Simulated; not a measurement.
**A SnSe2/CdBr2 heterostructure: alignment and tunnelling**

Wanted: offsets, T(E) and decay with thickness for SnSe2/CdBr2. The lead is SnSe2 1T layers and the layer set into it CdBr2 1T layers, on a common net of side 3.84 Å (+0.0 % and -4.0 % against typed lattice constants near PBE's). Layer spacings come from each crystal relaxed along the normal on that net, and the joins take the mean spacing. The first steps treat the bulk crystals alone.

Calculated with an electronic-structure code; PBE+D3(BJ) DFT, plane waves, PAW files, in the first sound run; inputs show where later runs differ.

**1. The starting structure**

The structure is trigonal, space group P-3m1 (No. 164). The conventional cell has a = 3.840 Å, b = 3.840 Å, c = 6.270 Å, α = 90.00°, β = 90.00°, γ = 120.00°. Br has 3 Cd at 2.71 Å nearest. Nearest to Cd lie 6 Br at 2.71 Å. Farther neighbours and most contacts between anions are not listed.

**2. Relaxing along the normal, strain -0.04, crystal CdBr2 1T layers**

The crystal is held to the common net and relaxed along the normal.

Input file input.yaml:

```yaml
crystal:
  lattice:
    - [3.84, 0.0, 0.0]
    - [-1.92, 3.3255375505, 0.0]
    - [0.0, 0.0, 6.27]
  atoms:
    - { symbol: Br, position: [0.3333333333, 0.6666666667, 0.0] }
    - { symbol: Cd, position: [0.0, 0.0, 0.2472089314] }
    - { symbol: Br, position: [0.6666666667, 0.3333333333, 0.4944178628] }
kpoints:
  mp_grid: { grid: [8, 8, 4] }
scf:
  occupations: { method: fixed }
  max_iter: 120
hamiltonian:
  xc: pbe
  dispersion: d3bj
output: {}
relax:
  f_tol: 0.01
  max_steps: 40
  cell: { fix: [a, b, angles] }
```

The run is started by

```bash
$ dft run input.yaml --threads 4 --pin off --max-ram 10240MiB --backend cpu --events-out ev --progress --plain --runs-dir out
```

Numbers of over 12 decimals in the logs are rounded to 6 here.

Output:

```text
Engine: dft, x86_64-unknown-linux-gnu
Pseudopotentials: kind: paw
Pseudopotential: Br, paw, valence charge 7, recommended cutoff 420 eV (normal), Br.paw
Pseudopotential: Cd, paw, valence charge 20, recommended cutoff 420 eV (normal), Cd.paw
Functional definition: PBE
  parameter kappa = 0.804
  parameter beta = 0.066725
  exchange = pbe_x(kappa = kappa, mu = beta*pi^2/3)
  correlation = pbe_c(beta = beta)
Crystal: 3 atoms, lattice volume = 80.068 Å³
Basis set: ecut = 420 eV, 1545 PW (Γ), exchange–correlation on 54×54×90 points (8 copies of the dense FFT grid, shifted against one another)
Bands: 21, of which v1, the nominal top of the filled ones, is band 17 counted from 1 (16 counted from 0)
Symmetry: 12 space group operations
Space group: P-3m1 (ITA 164), of the structure as read, at distance tolerance 4.3e-5 Å
k-points: 35 of 256
Non-local potential: Br, projectors of the file, l = 0: 2, l = 1: 2, l = 2: 2
Non-local potential: Cd, projectors of the file, l = 0: 3, l = 1: 2, l = 2: 2, l = 3: 1
PAW form: soft (Blöchl's): semilocal exchange-correlation on the pseudo side does not see the compensation charge
PAW one-centre angular grid: Br, 110 points (default); XC on 64 Gauss nodes
PAW one-centre angular grid: Cd, 590 points (default); XC on 64 Gauss nodes
Initial density: superposition of atomic densities (neutral atoms: chi_scale 0, normalization atom), corrected by the library's trained network
Initial wavefunctions: pseudopotential atomic-orbital guess
Functional: x = pbe(κ = 0.804, μ = 0.219515), c = pbe(β = 0.066725)
SCF iter   1: F=—  HF=-13824.125230 eV  |F-HF|=—  |Δ(HF+E_count)|=         —  Δρ=4.83e-4  dr2=1.22e-4  ethr=1.77e-3  ⟨swp⟩=5.3  Hψ=2986  notcnv=0  defer=69
preconditioner: auto → Resta (q_TF=auto, 2.365 Å⁻¹)  ε∞=3.9  [insulator: Δε(μ)=3.118 eV  Ē_g=12.417 eV  n_scr=22 (ndim 8)  ℏωp=21.2 eV  f_vac=0.075  ε∞_Penn≈3.9]
SCF iter   2: F=—  HF=-13824.125994 eV  |F-HF|=—  |Δ(HF+E_count)|=   7.64e-4  Δρ=3.23e-4  dr2=4.60e-5  ethr=3.58e-7  ⟨swp⟩=4.3  Hψ=2364  notcnv=0  defer=70
SCF iter   3: F=—  HF=-13824.126041 eV  |F-HF|=—  |Δ(HF+E_count)|=   4.65e-5  Δρ=1.43e-4  dr2=8.65e-6  ethr=1.35e-7  ⟨swp⟩=2.9  Hψ=1257  notcnv=0  defer=69
SCF iter   4: F=—  HF=-13824.126057 eV  |F-HF|=—  |Δ(HF+E_count)|=   1.67e-5  Δρ=2.72e-5  dr2=6.22e-7  ethr=2.54e-8  ⟨swp⟩=2.0  Hψ=1190  notcnv=0  defer=70
SCF iter   5: F=—  HF=-13824.126058 eV  |F-HF|=—  |Δ(HF+E_count)|=   3.86e-7  Δρ=1.39e-5  dr2=1.45e-7  ethr=1.83e-9  ⟨swp⟩=2.1  Hψ=1207  notcnv=0  defer=70
SCF iter   6: F=-13824.126058 eV  HF=-13824.126058 eV  |F-HF|=1.64e-8  |Δ(HF+E_count)|=   2.11e-7  Δρ=2.26e-6  dr2=6.72e-9  ethr=2.94e-10  ⟨swp⟩=5.0  Hψ=2771  notcnv=0
SCF 1 converged in 6 iterations: F = -13824.126058 eV  dr2 = 6.72e-9
  greatest PAW one-centre occupation: 1.000 electrons in one spin orbital (limit 2), on the Cd atom at site 1 (counted from 0), in its partial waves of l = 0
relax step   1: F+E_penalty+E_count = -13824.12605795 eV  Δ(F+E_penalty+E_count) = +0.000e0 eV  max|allowed force component| = 6.789e-1 eV/Å  Δτ_max = 0.0000 Å  P = +5.096 GPa  Ω = 80.068 Å³  fix = [a, b, alpha, beta, gamma]  reactions: a +5.504, b +5.504 GPa  (6 SCF iters, dr2 threshold 1.00e-7 eV, accepted)
Crystal: 3 atoms, lattice volume = 80.962 Å³
Basis set: ecut = 420 eV, 1581 PW (Γ), exchange–correlation on 54×54×90 points (8 copies of the dense FFT grid, shifted against one another)
Initial density: handed on by an earlier stage of this run
Initial wavefunctions: those handed on with the density
iter 1 solved again at ethr=1.56e-4 eV; its pass at ethr=3.10e-3 eV (dr2=5.31e-2 eV) is discarded
SCF iter   1: F=—  HF=-13824.115617 eV  |F-HF|=—  |Δ(HF+E_count)|=         —  Δρ=6.22e-3  dr2=6.53e-2  ethr=1.56e-4  ⟨swp⟩=1.6  Hψ=3679  notcnv=0  defer=32
automatic band count: iteration 1 solves 20 bands in place of 21: the levels show a gap, and the empty bands left out lie too high to hold charge; the band table lists the bands solved (type scf.n_extra_bands for more)
eigensolver tolerance schedule calibrated: the retry pair's looser diagonalisation under-reported the residual by θ = 0.19 (0.14/decade); ethr = c·dr2/N_el runs at the constant in force after the calibration composes with the one it found (an armed cap, an earlier calibration), c = 4.8e-2
preconditioner: auto → Resta (q_TF=auto, 2.361 Å⁻¹)  ε∞=4.5  [insulator: Δε(μ)=2.340 eV  Ē_g=11.266 eV  n_scr=22 (ndim 8)  ℏωp=21.0 eV  f_vac=0.029  ε∞_Penn≈4.5]
SCF iter   2: F=—  HF=-13824.101738 eV  |F-HF|=—  |Δ(HF+E_count)|=   1.39e-2  Δρ=3.15e-3  dr2=1.32e-2  ethr=9.24e-5  ⟨swp⟩=2.0  Hψ=980  notcnv=0  defer=35
SCF iter   3: F=—  HF=-13824.098904 eV  |F-HF|=—  |Δ(HF+E_count)|=   2.83e-3  Δρ=8.45e-4  dr2=8.84e-4  ethr=1.87e-5  ⟨swp⟩=2.1  Hψ=1181  notcnv=0  defer=35
SCF iter   4: F=—  HF=-13824.099030 eV  |F-HF|=—  |Δ(HF+E_count)|=   1.26e-4  Δρ=3.03e-4  dr2=6.65e-5  ethr=1.25e-6  ⟨swp⟩=2.0  Hψ=1225  notcnv=0  defer=35
SCF iter   5: F=—  HF=-13824.099085 eV  |F-HF|=—  |Δ(HF+E_count)|=   5.56e-5  Δρ=1.22e-4  dr2=9.13e-6  ethr=9.41e-8  ⟨swp⟩=2.1  Hψ=1297  notcnv=0  defer=31
SCF iter   6: F=—  HF=-13824.099092 eV  |F-HF|=—  |Δ(HF+E_count)|=   6.20e-6  Δρ=1.64e-5  dr2=3.06e-7  ethr=1.29e-8  ⟨swp⟩=2.6  Hψ=1290  notcnv=0  defer=34
SCF iter   7: F=-13824.099092 eV  HF=-13824.099092 eV  |F-HF|=3.38e-8  |Δ(HF+E_count)|=   6.09e-7  Δρ=3.69e-6  dr2=1.63e-8  ethr=4.25e-10  ⟨swp⟩=5.0  Hψ=2589  notcnv=0
SCF 2 converged in 7 iterations: F = -13824.099092 eV  dr2 = 1.63e-8
relax step   2: F+E_penalty+E_count = -13824.09909226 eV  Δ(F+E_penalty+E_count) = +2.697e-2 eV  max|allowed force component| = 7.738e-1 eV/Å  Δτ_max = 0.1938 Å  P = -0.365 GPa  Ω = 80.962 Å³  energy of the carried Pulay correction = -1.701e-4 eV  fix = [a, b, alpha, beta, gamma]  (7 SCF iters, dr2 threshold 3.00e-7 eV, rejected (line search))
Crystal: 3 atoms, lattice volume = 81.945 Å³
Basis set: ecut = 420 eV, 1629 PW (Γ), exchange–correlation on 54×54×90 points (8 copies of the dense FFT grid, shifted against one another)
iter 1 solved again at ethr=8.73e-5 eV; its pass at ethr=3.10e-3 eV (dr2=2.97e-2 eV) is discarded
SCF iter   1: F=—  HF=-13824.201764 eV  |F-HF|=—  |Δ(HF+E_count)|=         —  Δρ=3.89e-3  dr2=2.69e-2  ethr=8.73e-5  ⟨swp⟩=1.9  Hψ=3702  notcnv=0  defer=34
automatic band count: iteration 1 solves 20 bands in place of 21: the levels show a gap, and the empty bands left out lie too high to hold charge; the band table lists the bands solved (type scf.n_extra_bands for more)
preconditioner: auto → Resta (q_TF=auto, 2.356 Å⁻¹)  ε∞=4.3  [insulator: Δε(μ)=2.792 eV  Ē_g=11.542 eV  n_scr=22 (ndim 8)  ℏωp=20.9 eV  f_vac=0.068  ε∞_Penn≈4.3]
SCF iter   2: F=—  HF=-13824.195857 eV  |F-HF|=—  |Δ(HF+E_count)|=   5.91e-3  Δρ=2.03e-3  dr2=6.09e-3  ethr=7.92e-5  ⟨swp⟩=2.0  Hψ=980  notcnv=0  defer=35
SCF iter   3: F=—  HF=-13824.194420 eV  |F-HF|=—  |Δ(HF+E_count)|=   1.44e-3  Δρ=5.19e-4  dr2=3.77e-4  ethr=1.79e-5  ⟨swp⟩=2.0  Hψ=1059  notcnv=0  defer=35
SCF iter   4: F=—  HF=-13824.194480 eV  |F-HF|=—  |Δ(HF+E_count)|=   5.99e-5  Δρ=2.35e-4  dr2=4.27e-5  ethr=1.11e-6  ⟨swp⟩=2.1  Hψ=1149  notcnv=0  defer=35
SCF iter   5: F=—  HF=-13824.194526 eV  |F-HF|=—  |Δ(HF+E_count)|=   4.66e-5  Δρ=7.75e-5  dr2=3.94e-6  ethr=1.26e-7  ⟨swp⟩=2.0  Hψ=1209  notcnv=0  defer=16
SCF iter   6: F=—  HF=-13824.194527 eV  |F-HF|=—  |Δ(HF+E_count)|=   7.17e-7  Δρ=1.13e-5  dr2=1.14e-7  ethr=1.16e-8  ⟨swp⟩=2.2  Hψ=1183  notcnv=0  defer=1
SCF iter   7: F=—  HF=-13824.194511 eV  |F-HF|=—  |Δ(HF+E_count)|=   1.64e-5  Δρ=2.38e-6  dr2=6.93e-9  ethr=3.34e-10  ⟨swp⟩=2.0  Hψ=1155  notcnv=0
SCF iter   8: F=—  HF=-13824.194511 eV  |F-HF|=—  |Δ(HF+E_count)|=   2.58e-8  Δρ=5.99e-7  dr2=4.98e-10  ethr=2.04e-11  ⟨swp⟩=2.1  Hψ=1144  notcnv=0
SCF iter   9: F=-13824.194511 eV  HF=-13824.194511 eV  |F-HF|=4.37e-11  |Δ(HF+E_count)|=   1.50e-9  Δρ=1.10e-7  dr2=1.16e-11  ethr=1.00e-12  ⟨swp⟩=5.8  Hψ=4265  notcnv=0
SCF 3 converged in 9 iterations: F = -13824.194511 eV  dr2 = 1.16e-11
relax step   3: F+E_penalty+E_count = -13824.19451067 eV  Δ(F+E_penalty+E_count) = -6.845e-2 eV  max|allowed force component| = 2.260e-2 eV/Å  Δτ_max = 0.0661 Å  P = +1.874 GPa  Ω = 81.945 Å³  energy of the carried Pulay correction = -3.537e-4 eV  fix = [a, b, alpha, beta, gamma]  reactions: a +2.697, b +2.697 GPa  (9 SCF iters, accepted)
[...]
relax step   4: F+E_penalty+E_count = -13824.19541646 eV  Δ(F+E_penalty+E_count) = -9.058e-4 eV  max|allowed force component| = 7.915e-3 eV/Å  Δτ_max = 0.0125 Å  P = +1.782 GPa  Ω = 82.623 Å³  energy of the carried Pulay correction = -4.781e-4 eV  fix = [a, b, alpha, beta, gamma]  reactions: a +2.633, b +2.633 GPa  (5 SCF iters, dr2 threshold 1.29e-7 eV, accepted)
[...]
relax step   5: F+E_penalty+E_count = -13824.19551128 eV  Δ(F+E_penalty+E_count) = -9.482e-5 eV  max|allowed force component| = 3.808e-4 eV/Å  Δτ_max = 0.0068 Å  P = +1.738 GPa  Ω = 82.993 Å³  energy of the carried Pulay correction = -5.453e-4 eV  fix = [a, b, alpha, beta, gamma]  reactions: a +2.602, b +2.602 GPa  (6 SCF iters, dr2 threshold 1.61e-8 eV, accepted)
Initial wavefunctions: pseudopotential atomic-orbital guess (no wavefunctions were taken with the density)
iter 1 solved again at ethr=2.90e-7 eV; its pass at ethr=3.10e-3 eV (dr2=9.87e-5 eV) is discarded
SCF iter   1: F=—  HF=-13824.195952 eV  |F-HF|=—  |Δ(HF+E_count)|=         —  Δρ=6.58e-5  dr2=6.20e-7  ethr=2.90e-7  ⟨swp⟩=4.2  Hψ=5278  notcnv=0  defer=70
preconditioner: auto → Resta (q_TF=auto, 2.351 Å⁻¹)  ε∞=3.9  [insulator: Δε(μ)=2.806 eV  Ē_g=12.146 eV  n_scr=22 (ndim 8)  ℏωp=20.8 eV  f_vac=0.074  ε∞_Penn≈3.9]
SCF iter   2: F=—  HF=-13824.195966 eV  |F-HF|=—  |Δ(HF+E_count)|=   1.33e-5  Δρ=3.12e-5  dr2=1.56e-7  ethr=1.82e-9  ⟨swp⟩=2.4  Hψ=1372  notcnv=0  defer=69
SCF iter   3: F=—  HF=-13824.195966 eV  |F-HF|=—  |Δ(HF+E_count)|=   2.43e-7  Δρ=7.72e-6  dr2=8.33e-9  ethr=4.57e-10  ⟨swp⟩=2.5  Hψ=1182  notcnv=0  defer=69
SCF iter   4: F=—  HF=-13824.195966 eV  |F-HF|=—  |Δ(HF+E_count)|=   1.41e-8  Δρ=5.47e-7  dr2=1.00e-10  ethr=2.45e-11  ⟨swp⟩=2.1  Hψ=1242  notcnv=0  defer=69
SCF iter   5: F=-13824.195966 eV  HF=-13824.195966 eV  |F-HF|=5.46e-12  |Δ(HF+E_count)|=  1.91e-10  Δρ=1.45e-7  dr2=1.33e-11  ethr=1.00e-12  ⟨swp⟩=7.0  Hψ=3895  notcnv=0
SCF 6 converged in 5 iterations: F = -13824.195966 eV  dr2 = 1.33e-11
relax step   6: F+E_penalty+E_count = -13824.19596589 eV  Δ(F+E_penalty+E_count) = -4.546e-4 eV  max|allowed force component| = 4.340e-4 eV/Å  Δτ_max = 0.0000 Å  P = +1.733 GPa  Ω = 82.993 Å³  fix = [a, b, alpha, beta, gamma]  reactions: a +2.599, b +2.599 GPa  stress off target by 1.19e-3 GPa on what of the cell is left free  SCF on the basis re-selected at this cell (its energy is not comparable with the rows above)  (5 SCF iters)
basis re-selected at this cell: Δ(F+E_penalty+E_count) = -4.546e-4 eV, ΔP = -0.006 GPa vs the last step (what re-selecting the basis moved, of the pressure what is left beyond the Pulay correction that the steps carried, after the strain that the cell walked since its last selection, with what the two solves' SCF thresholds leave and, on support functions, any second-order correction that the steps lacked; it is no m [...]
SCF converged after 5 iterations
Free energy (F): -13824.195966 eV
Harris-Foulkes:  -13824.195966 eV  (|F-HF|=5.46e-12)
Internal energy: -13824.195966 eV  (E = F + TS)
E sigma→0 (E₀):  -13824.195966 eV
Fermi energy:    4.886163 eV
--- Per-component energies (eV) ---
  E_band       = -551.974364
  E_kinetic    = 772.142364
  E_local      = -5194.611666  (includes V_loc(G=0)·N_el)
  E_nonlocal   = 175.894349
  E_hartree    = 2344.263477
  E_xc         = -705.091031
  E_vxc        = -428.000454  (∫ρ·V_xc dr)
  E_paw        = -8578.308161  (= ΣΔE_a)
  E_vpaw       = -565.926137  (= ΣTr[D̂ρ^β])
  E_aug_tail   = 0.000014  (compensation charges beyond the density's cutoff)
  E_ewald      = -2637.615391
  E_disp       = -0.869920  (pairwise vdW)
  E_smearing   = -0.000000  (= −TS)
  E_closure    = 0.000000  (closes the sum)
  Σ components = -13824.195966   (vs F -13824.195966, Δ=0.00e0)
--- Forces (eV/Å), atoms counted from 1 ---
  atom   1  Br     0.00000000     0.00000000     0.00043401
  atom   2  Cd     0.00000000     0.00000000     0.00000000
  atom   3  Br    -0.00000000    -0.00000000    -0.00043401
  max |Σ_I F_I| component: 1.05e-30 eV/Å
--- Stress (GPa, compression-positive) ---
        2.598661      -0.000000       0.000000
       -0.000000       2.598661      -0.000000
        0.000000      -0.000000       0.001189
  P = ⅓ Tr σ = 1.7328 GPa (17.328 kbar)
--- Relaxed structure (5 steps of the walk, 4 accepted, 1 SCFs on fresh bases) ---
  F+E_penalty+E_count = -13824.19596589 eV   max|allowed force component| = 4.340e-4 eV/Å   (the final SCF, on the basis selected at the relaxed cell)
  cell:  # Å, volume = 82.9928 Å³
    - [3.840000, 0, 0]
    - [-1.920000, 3.325538, 0]
    - [0, 0, 6.499014]
  atoms:
    - { symbol: Br, position: [0.333333, 0.666667, -0.00746756] }
    - { symbol: Cd, position: [0, 0, 0.247209] }
    - { symbol: Br, position: [0.666667, 0.333333, 0.501885] }
```

Wall time 4.4 s (4 threads of Intel Xeon Platinum 8488C (Sapphire Rapids), shared host); peak memory 0.48 GiB; 12 s of CPU time.

Step by step:

| step | energy less that of the first step (eV) | largest force component (eV/Å) | pressure (GPa) | volume (Å³) |
| --- | --- | --- | --- | --- |
| 1 | 0.0000 | 0.6789 | 5.10 | 80.07 |
| 2 | 0.0270 | 0.7738 | -0.37 | 80.96 |
| 3 | -0.0685 | 0.0226 | 1.87 | 81.95 |
| 4 | -0.0694 | 0.0079 | 1.78 | 82.62 |
| 5 | -0.0695 | 0.0004 | 1.74 | 82.99 |
| 6* | -0.0699 | 0.0004 | 1.73 | 82.99 |

Relaxation steps marked * repeat the geometry before them on a plane-wave basis chosen anew for their cell, so energy and pressure can jump there. Relaxation step 2 was tried and not accepted.

Forces are held to the 12 operations that the run works with; a distortion that breaks them can't arise in this run.

| conventional cell, symmetrised | before | after | change |
| --- | --- | --- | --- |
| a (Å) | 3.840 | 3.840 | -0.0 % |
| b (Å) | 3.840 | 3.840 | -0.0 % |
| c (Å) | 6.270 | 6.499 | +3.7 % |
| volume (Å³/atom) | 26.69 | 27.66 | +3.7 % |

The atoms that moved most (Å, as changes of fractional coordinates times the final cell):

| atom | dx | dy | dz | length |
| --- | --- | --- | --- | --- |
| Br1 | 0.000 | 0.000 | -0.049 | 0.049 |
| Br3 | 0.000 | 0.000 | 0.049 | 0.049 |

The relaxed structure:

```xyz
3
Lattice="3.8400 0.0000 0.0000 -1.9200 3.3255 0.0000 0.0000 0.0000 6.4990" Properties=species:S:1:pos:R:3 pbc="T T T"
Br    0.0000    2.2170   -0.0485
Cd    0.0000    0.0000    1.6066
Br    1.9200    1.1085    3.2618
```

This step gave:

```yaml
free_energy: -13824.1960 eV
fermi_energy: 4.886 eV
pressure: 1.733 GPa
```

The relaxation ends with a largest force component of 4.3e-4 eV/Å.

**3. The bulk crystal and its band edges, strain -0.04, crystal CdBr2 1T layers**

This step: PBE DFT, plane waves, PAW files.

The band edges of this cell are searched, off the mesh as well.

Input file input.yaml:

```yaml
crystal:
  lattice:
    - [3.84, 0.0, 0.0]
    - [-1.92, 3.3255375505, 0.0]
    - [0.0, 0.0, 6.4990138126]
  atoms:
    - { symbol: Br, position: [0.3333333333, 0.6666666667, -0.007467557] }
    - { symbol: Cd, position: [0.0, 0.0, 0.2472089314] }
    - { symbol: Br, position: [0.6666666667, 0.3333333333, 0.5018854198] }
kpoints:
  mp_grid: { grid: [8, 8, 4] }
  band_path: { path: [VBM, CBM], npoints: 24 }
scf:
  occupations: { method: fixed }
  max_iter: 120
hamiltonian:
  xc: pbe
output:
  eigenvalues: true
checkpoint:
  write: CdBr2.run
  compress: false
  write_wavefunctions: false
```

Output:

```text
[...]
Crystal: 3 atoms, lattice volume = 82.993 Å³
Basis set: ecut = 420 eV, 1629 PW (Γ)
Bands: 21, of which v1, the nominal top of the filled ones, is band 17 counted from 1 (16 counted from 0)
Symmetry: 12 space group operations
[...]
k-points: 35 of 256
[...]
SCF iter   1: F=—  HF=-13823.325064 eV  |F-HF|=—  |Δ(HF+E_count)|=         —  Δρ=4.91e-4  dr2=2.10e-4  ethr=1.77e-3  ⟨swp⟩=5.2  Hψ=2987  notcnv=0  defer=70
[...]
SCF iter   6: F=-13823.326101 eV  HF=-13823.326101 eV  |F-HF|=9.79e-9  |Δ(HF+E_count)|=   1.40e-7  Δρ=1.99e-6  dr2=4.49e-9  ethr=2.94e-10  ⟨swp⟩=7.4  Hψ=2854  notcnv=0
SCF 1 converged in 6 iterations: F = -13823.326101 eV  dr2 = 4.49e-9
[...]
NSCF: frozen V_eff on 34 k-points
[...]
SCF converged after 6 iterations
Free energy (F): -13823.326101 eV
[...]
Internal energy: -13823.326101 eV  (E = F + TS)
E sigma→0 (E₀):  -13823.326101 eV
Fermi energy:    4.886166 eV
[...]
--- Band table (eV; the first three rows and the last of 35) ---
  k-point 0: bands = [... 13 lower, 4.4531, 4.4531, 4.7636, 4.7636, 7.6923, 10.4145, 13.4237, 13.4237]
  k-point 1: bands = [... 13 lower, 4.3935, 4.3935, 4.8322, 4.8322, 8.3459, 10.3945, 13.3352, 13.3352]
  k-point 2: bands = [... 13 lower, 4.3486, 4.3486, 4.8862, 4.8862, 9.0197, 10.2870, 13.2525, 13.2525]
  k-point 34: bands = [... 13 lower, 2.4203, 2.6867, 4.3683, 4.4631, 9.2188, 11.1456, 11.6287, 13.6845]
```

Elapsed: 1.9 s, on 4 threads; peak memory 0.43 GiB; 6.4 s of CPU time.

In the SCF lines HF is the Harris–Foulkes energy and dr2 the Hartree energy of the density residual, in eV; the loop may stop once dr2 is under the threshold and the program's other checks hold. Hψ counts applications of the Hamiltonian.

This step gave:

```
free energy         : -13823.3261 eV
gap on the k-mesh   : 2.806 eV
gap on path         : 2.806 eV, by band count; negative where bands overlap
edge places on path : 0, 0.4834 1/A along the path
```

Electronic bands along the path, in eV, zero at the Fermi level (highest filled level under fixed occupations); v1 is the highest filled band, c1 the lowest empty one:

| point | v4 | v3 | v2 | v1 | c1 | c2 |
| --- | --- | --- | --- | --- | --- | --- |
| VBM | -0.54 | -0.54 | 0.00 | 0.00 | 4.13 | 5.40 |
| halfway | -0.49 | -0.49 | -0.05 | -0.05 | 3.46 | 5.51 |
| CBM | -0.43 | -0.43 | -0.12 | -0.12 | 2.81 | 5.53 |

The searched edges give 2.81 eV, as on the mesh.

[end of part 1 of 4]

[Logs are printed without paths, hosts, clocks, repeated set-up lines and the standing remarks that a program may print on its own settings, such as how far it seeks lower states.]

[Hosts, paths, dates, database ids (printed as entryN), source tags and the programs' standing remarks are cut or masked in the printed files.]
